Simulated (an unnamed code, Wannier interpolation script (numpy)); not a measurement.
# 2H NiSSe monolayer: spin Hall conductivity from Wannier functions, part 2 of 2

How well does 2H NiSSe monolayer turn a charge current into a spin current?

unnamed code; PBE, plane waves, spinors with spin–orbit coupling; Wannier interpolation.

So far. Step 5 (Topological invariants): The lowest 40 bands and the next ones touch, or come too close for this mesh to tell, so no index of the whole zone is read. Step 6 (The Wannier set): The run wrote the overlaps, projections and energies for the next step.

**7. Interpolation on dense meshes**

Level of this step: Wannier interpolation of PBE plane-wave DFT on spinors with spin-orbit coupling, norm-conserving fully relativistic potentials; rigid bands, intrinsic parts (Wannier interpolation script (numpy)).

The spin Berry curvature peaks sharply where spin–orbit coupling splits states near the Fermi energy, so the sum is repeated on finer meshes, and a temperature smooths the occupation step.

A script picks the subspace from the projections, lowers the spread by a short descent, and takes spin and orbital operators from the orthonormalised projections. Pairs of states closer than 0.02 eV are damped in the spin and orbital sums (the key broadening serves the optics alone). Meshes are rounded to multiples of the Wannier mesh, and the results are averaged over the point group, which imposes its zeros and equalities. The tops of the windows are set anew from the energies on the Wannier mesh. The cell holds 16.1 Å along the normal, vacuum included. Logs give S/cm of that cell; tables and results give the sheet's conductance, and components with a current or field along the normal have no meaning.

Input file berry.in:

```
seed = w
model = projections
fermi_energy = 0.52820
temperature = 300
threads = 4
electrons = 22
meshes = 55 55 1  115 115 1  175 175 1
reduce_mesh = true
outer_window = -15.72 10.62
frozen_window = -15.72 3.53
subspace_iterations = 15
spread_steps = 150
start = atomic
broadening = 0.05
plane = -0.5 -0.5 -0.0  1 0 0  0 1 0
plane_points = 61
node_window = 0.2
node_mesh = 14
bands_file = bands.tsv
path = 0 0 0  0.5 -0 0  0.33333333 0.33333333 -0  0 0 0
check_window = 1.5
```

Run with:

```sh
> python berry.py berry.in
```

Output:

```text
Wannier interpolation of Berry-phase quantities

 bands 66, functions 28, k-points 25 (5 5 1), neighbours 8
 states in the outer window: 44 to 46; frozen: 26 to 26
 subspace: Omega_I = 28.3320 A^2 after 15 iterations; least singular value of the projections 3.70e-01; spread descent 97 steps; share on the trial orbitals 0.9866
 total spread 34.2142 A^2
   n      centre (A)                     spread (A^2)
   1    0.0000   -0.0006    8.0441     3.5021
   2    0.0000   -0.0006    8.0441     3.5021
   3    0.0000    0.0001    8.1364     0.5607
   4    0.0000    0.0001    8.1364     0.5607
   5    0.0000   -0.0068    8.1165     0.5302
   6    0.0000   -0.0068    8.1165     0.5302
[...]
sums are averaged over 12 operations of the point group (6 with time reversal)
 Fermi level of the model for 22 electrons at 300 K: 0.5670 eV (+39 meV from the typed one)

 bands on the path within 1.5 eV of the Fermi level: miss against the run's own, r.m.s. 6.8 meV, largest 30 meV (698 levels)
 model ready after 3 s

 anomalous Hall conductivity at the Fermi level (S/cm)
   mesh            T = 0: yz          zx          xy    |  T: yz          zx          xy       seconds   points summed
   55   55    1          0.0         0.0         0.0  |         0.0         0.0         0.0       1.1      3025
  115  115    1          0.0         0.0         0.0  |         0.0         0.0         0.0       0.5      1400
  175  175    1          0.0         0.0         0.0  |         0.0         0.0         0.0       1.0      3000
 mesh 55 55 1: spin Hall z:xy x:yz y:zx       7.5      -2.2       4.6; orbital     753.9    -107.4    -530.7; Nernst   0.000   0.000   0.000
 mesh 115 115 1: spin Hall z:xy x:yz y:zx       9.6      -2.2       4.8; orbital     760.5    -107.6    -533.1; Nernst   0.000   0.000   0.000
 mesh 175 175 1: spin Hall z:xy x:yz y:zx       7.9      -2.2       4.8; orbital     759.9    -107.6    -533.1; Nernst   0.000   0.000   0.000
 largest part removed by the averaging on the shifted mesh 55 55 1 (noise of model and mesh): ahc 0, shc 3, ohc 8

 at the Fermi level, T = 300 K: states below 22.000, density of states 1.810 /eV a cell
[...]
plasma energies xx yy zz (eV):    1.748    1.748    0.000
[...]
spin Hall conductivity ((hbar/e) S/cm); rows current, columns field
   x         1.9        0.0        0.0
             0.0       -1.9       -2.2
             0.0       -4.8        0.0
   y         0.0       -1.9        2.2
            -1.9        0.0        0.0
             4.8        0.0        0.0
   z         0.0        7.9        0.0
            -7.9        0.0        0.0
             0.0        0.0        0.0
 orbital (atom-centred) Hall conductivity ((hbar/e) S/cm); rows current, columns field
   x       164.6        0.0        0.0
             0.0     -164.6     -107.6
             0.0      533.1        0.0
   y         0.0     -164.6      107.6
          -164.6        0.0        0.0
          -533.1        0.0        0.0
   z         0.0      759.9        0.0
          -759.9        0.0        0.0
             0.0        0.0        0.0
 Berry curvature dipole D_ab:   0.0000  -0.0034   0.0000   0.0034   0.0000   0.0000   0.0000   0.0000   0.0000

[...]
curvature map on 61 x 61 points: largest |Omega| x y z (A^2)        4.1        3.9       41.1

 touching points of neighbouring bands within 0.2 eV: 2 found (0 s; the search isn't exhaustive)
    k (fractional)              lower band  E-EF (eV)  Chern number
  -0.3298  -0.3351   0.0000       23      -0.137 line or unresolved
   0.3298   0.3351   0.0000       23      -0.137 line or unresolved

 done after 7 s
```

Elapsed: 7.2 s, on 4 threads of Intel Xeon Platinum 8488C (Sapphire Rapids), shared host; peak memory 0.14 GiB.

Counting electrons on the dense mesh moves the Fermi energy by +39 meV from the typed one; the mesh and smearing of the self-consistent run and the miss of the model all enter. All sums of the script use the moved value.

The model follows the run's bands within 1.5 eV of the Fermi energy to 6.8 meV r.m.s. and 30 meV at worst, inside the 50 and 400 meV that were set as limits.

Wannier model against the run's bands. The electronic bands at the labelled points (eV, zero at the Fermi level of the self-consistent run; # counts the bands kept):

```csv
point,#15,#16,#17,#18,#19,#20,#21,#22
Γ,0.36,0.36,0.38,0.38,0.53,0.53,0.76,0.76
0.53 of the way,-1.10,-1.09,-0.71,-0.70,0.52,0.56,0.77,0.78
M,-1.70,-1.70,-1.42,-1.42,0.79,0.79,1.37,1.37
0.47 of the way,-1.95,-1.91,-1.29,-1.14,0.29,0.30,1.43,1.45
K,-2.18,-2.17,-1.23,-1.06,-0.10,-0.10,1.54,1.56
0.53 of the way,-1.15,-1.08,-0.87,-0.77,0.27,0.31,0.81,0.82
Γ,0.36,0.36,0.38,0.38,0.53,0.53,0.76,0.76
```

The same for DFT:

```csv
point,#15,#16,#17,#18,#19,#20,#21,#22
Γ,0.36,0.36,0.38,0.38,0.53,0.53,0.76,0.76
M,-1.70,-1.70,-1.43,-1.43,0.81,0.81,1.38,1.38
K,-2.18,-2.16,-1.22,-1.05,-0.10,-0.09,1.53,1.55
Γ,0.36,0.36,0.38,0.38,0.53,0.53,0.76,0.76
```

On the meshes from coarse to fine the spin Hall component z:xy at 300 K reads 0.031, 0.040 and 0.033 (hbar/e) e²/h. The value is small, and the last step changes it by about 0.007.

T = 300 K, mesh [175, 175, 1]. Spin Hall conductivity, z:xy against shift of the Fermi energy, zero at the neutral filling:

```csv
shift of the Fermi energy (eV),"spin Hall conductivity, z:xy ((hbar/e) e²/h)"
-1.50,0.282
-1.35,-0.012
-1.20,-0.183
-1.05,-0.262
-0.95,-0.187
-0.80,0.282
-0.65,0.572
-0.50,0.598
-0.35,0.506
-0.20,0.403
-0.05,0.142
0.00,0.033
0.05,-0.03
0.20,0.001
0.35,0.357
0.50,0.835
0.65,0.485
0.80,0.077
0.95,0.052
1.05,0.056
1.20,0.052
1.35,-0.005
1.50,-0.007
```

Sign(Ω) log10(1 + |Ω|/Å²), Ω along z of the filled states over k along [1.0, 0.0, 0.0] and k along [0.0, 1.0, 0.0].

Ten even steps from '_' (-1.53) to '@' (1.53), each cell a mean:
```
==++++********************++++====----------------------====
====++++******************++++====------------==----------==
--======++++**************++++====----------========--------
------====++++++********++++++====----------==========------
--------====++++++++==++++++++====------------==========----
----------====++==--::::--====++====--------------======----
----------==++++++--::....::--++++++==----------------------
----------==++**####--______::**####++==--------------------
----------==++##%%@@@@++..__::##@@@@%%**==------------------
============++**##@@@@@@**====**@@@@@@##**++================
==============++**##%%%%**++==++**##%%##**++================
++++++++++++++++==--::..::--==++==--....::--==++++++++++++++
++++++++++++++++==--::______--++++--______::--==++++++++++++
******************++--..____::##@@%%==____..::==++**********
********************++==::::--##@@@@@@**::::--==++**********
**********************++======**##%%%%##**======++**********
****++++++**************++++==++++**####**++==++++**********
****++++++++++************++++========++========++++********
******++++++++++**********++++======--------======++++******
********++++++++**********++++====--------------====++++++**
++**********++************++++====------------------====++++
++++**********************++++====--------------------====++
```
Columns: k along [1.0, 0.0, 0.0] from -0.5 to 0.5; rows upwards: k along [0.0, 1.0, 0.0] from -0.5 to 0.5.

**8. Outcome**

* spin Hall conductivity z:xy (spin:current,field) at 300 K: 0.033 (hbar/e) e²/h
* Wannier functions: 28, miss along the path 6.8 meV r.m.s. near the Fermi energy

The spin Hall conductivity z:xy is 0.033 (hbar/e) e²/h. Within ±1.0 eV this spin Hall component is largest in size, about 0.87, with the Fermi energy shifted by 0.55 eV, and it changes sign in that range; away from zero shift the mesh wasn't checked. The curvature on the map reaches about 41 Å². Only the intrinsic part is computed; wherever there are carriers, scattering adds side-jump and skew parts of either sign.

[Logs and program files are shortened in this print: banners, set-up blocks, solver, clock and traceback lines can be left out without a mark of their own.]

[Logs are printed without paths, hosts, clocks, repeated set-up lines and the standing remarks that a program may print on its own settings, such as how far it seeks lower states.]

[Hosts, paths, dates, database ids (printed as entryN), source tags and the programs' standing remarks are cut or masked in the printed files.]

[Where a cell is said to come from a database of computed structures, the database is the Materials Project.]

[Lattice constants of own cells that a recipe calls measured were typed without a cited source.]
